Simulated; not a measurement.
# Squeezing and shearing random alloy of the zinc-blende GaP-GaAs line, x = 0.75 (64 atoms): runs compared

How stiff is random alloy of the zinc-blende GaP-GaAs line, x = 0.75 (64 atoms)?

Computed with an electronic-structure code: Kohn-Sham DFT, PBE, PAW (set soft_2), plane waves.

## (1) The cell as built

The cell holds 64 atoms: 32 Ga, 8 P and 24 As. Its edges and angles: a = 11.380 Å, b = 11.380 Å, c = 11.380 Å, α = 90.0°, β = 90.0°, γ = 90.0°. It derives from GaP and GaAs. Zinc-blende GaP-GaAs: 64 atoms, 24 of 32 P sites given to As at random, cell and internal coordinates interpolated linearly between the end members (Vegard's rule); not relaxed, displaced by a Gaussian of 0.02 Å. Lattice constants are starting values near those of PBE.

Limits known from the start: Sampling is at Γ alone.

## (2) The reference run

The reference is a single point at the end of the relaxation.

Every strained cell starts from the geometry of this run, and its atoms are relaxed with the cell held.

Its input, with most atom lines left out:

```yaml
crystal:
  lattice:
    - [11.37467, -0.00012, -0.00071]
    - [-0.00012, 11.3758, -0.00016]
    - [-0.00071, -0.00016, 11.37428]
  atoms:
    - { symbol: Ga, position: [0.00391, 0.00307, 0.00383] }
    - { symbol: P, position: [0.12756, 0.125, 0.12503] }
    - { symbol: Ga, position: [0.00335, 0.24653, 0.24638] }
    - { symbol: As, position: [0.12645, 0.37319, 0.37385] }
    - { symbol: Ga, position: [0.24446, 0.99957, 0.2497] }
    - { symbol: As, position: [0.3733, 0.12431, 0.37398] }
    - { symbol: Ga, position: [0.25361, 0.24735, 0.00346] }
    [... atom lines 8 to 64 left out ...]
kpoints:
  mp_grid: { grid: [1, 1, 1] }
hamiltonian:
  xc: pbe
scf:
  occupations: { method: fixed }
output:
  forces: true
  stress: true
  populations: true
  dos:
    method: { smearing: { sigma: 0.1 } }
    de: 0.1
    projected: { site_lists: { As: [As], Ga: [Ga], P: [P] } }
  eigenvalues: true
  write_density: true
  write_potential: true
  volumetric_format: npy
```

- free energy per atom: -3807.2959 eV/atom
- r.m.s. force component: 0.00422 eV/Å
- pressure: -0.002611 GPa

Filled and empty levels are parted by 0.458 eV at Γ alone; the mesh holds the band edges only if they fold onto it, so the gap at this level can be narrower or closed, while semilocal functionals tend to narrow gaps against experiment.

## (3) The runs

Each row is one run, on 4 threads of Arm Neoverse V1, shared host. The free energy is the program's total, comparable only between runs with the same functional, potentials and atoms.

```tsv
run	atoms	outcome	ionic steps, all passes	free energy (eV)	time	host memory (GiB)
Single point at the start	64	converged	-	-243666.065	23 s	2.1
Cell and atoms relaxed	64	converged	4	-243666.938	82 s	2.1
Single point at the relaxed geometry	64	converged	-	-243666.938	39 s	2.2
Volume -3 %	64	converged	2	-243666.649	47 s	2.2
Volume +3 %	64	converged	2	-243666.675	46 s	2.2
Volume -6 %	64	converged	2	-243665.704	45 s	2.1
Volume +6 %	64	converged	2	-243665.950	47 s	2.3
Volume -10 %	64	converged	2	-243663.218	50 s	2.0
Stretched by 1 % along x	64	converged	2	-243666.888	51 s	2.2
Compressed by 1 % along x	64	converged	2	-243666.888	51 s	2.2
Sheared by 2 % in xy	64	converged	3	-243666.839	80 s	2.2
```

In some runs the program notes that the SCF threshold is loose for the stress.

## (4) Pressure against volume

Atoms are relaxed at each volume, in the scaled cell.

```tsv
volume change (%)	volume (Å³/atom)	energy change (meV/atom)	pressure (GPa)	largest move on relaxing (Å)	bonds
-10	20.697	58.12	8.93	0.00	128
-6	21.617	19.28	4.75	0.00	128
-3	22.307	4.51	2.17	0.00	128
+0	22.997	0.00	0.00	-	128
+3	23.687	4.11	-1.84	0.00	128
+6	24.376	15.44	-3.40	0.00	128
```

## (5) Uniaxial strain and shear

Stress (GPa, compression positive) less that of the relaxed cell, atoms relaxed:

```tsv
strain	xx	yy	zz	xy	energy change (meV/atom)
stretched by 1 % along x	-1.086	-0.432	-0.433	0.000	0.78
compressed by 1 % along x	1.109	0.471	0.471	0.000	0.79
sheared by 2 % in xy	0.041	0.041	0.005	-1.082	1.54
```

## (6) What came out

The bulk modulus, from the slope of pressure against ln V over the three points nearest the relaxed volume, is 66.9 GPa; a quadratic over all points gives a pressure derivative of about 4.9. In the Cartesian axes of the cell, finite differences give C11 = 110, C12 = 45.2, C13 = 45.2 and C66 = 54.1 GPa (the shear of 2 % is the engineering strain, εxy = 0.01). The mean of C11, C12 and C13, which equals the bulk modulus in a cubic or isotropic solid, is 66.7 GPa: it agrees with the bulk modulus within 10 %.

Caveats: Strains are finite and relaxations stop at the force tolerance of the input, which can leave moduli too stiff; they are those of a static cell at zero temperature. Volumes are changed with the cell's shape held, so in an anisotropic solid the modulus lies over the one under free hydrostatic load. The program notes that the SCF threshold of the relaxations is loose for the stress. The host structure and its lattice constant were typed by rule, without a check against the phase diagram.

The DFT runs together took 9.3 min of wall time.

[Logs are printed without paths, hosts, clocks, repeated set-up lines and the standing remarks that a program may print on its own settings, such as how far it seeks lower states.]

[Hosts, paths, dates, database ids (printed as entryN), source tags and the programs' standing remarks are cut or masked in the printed files.]
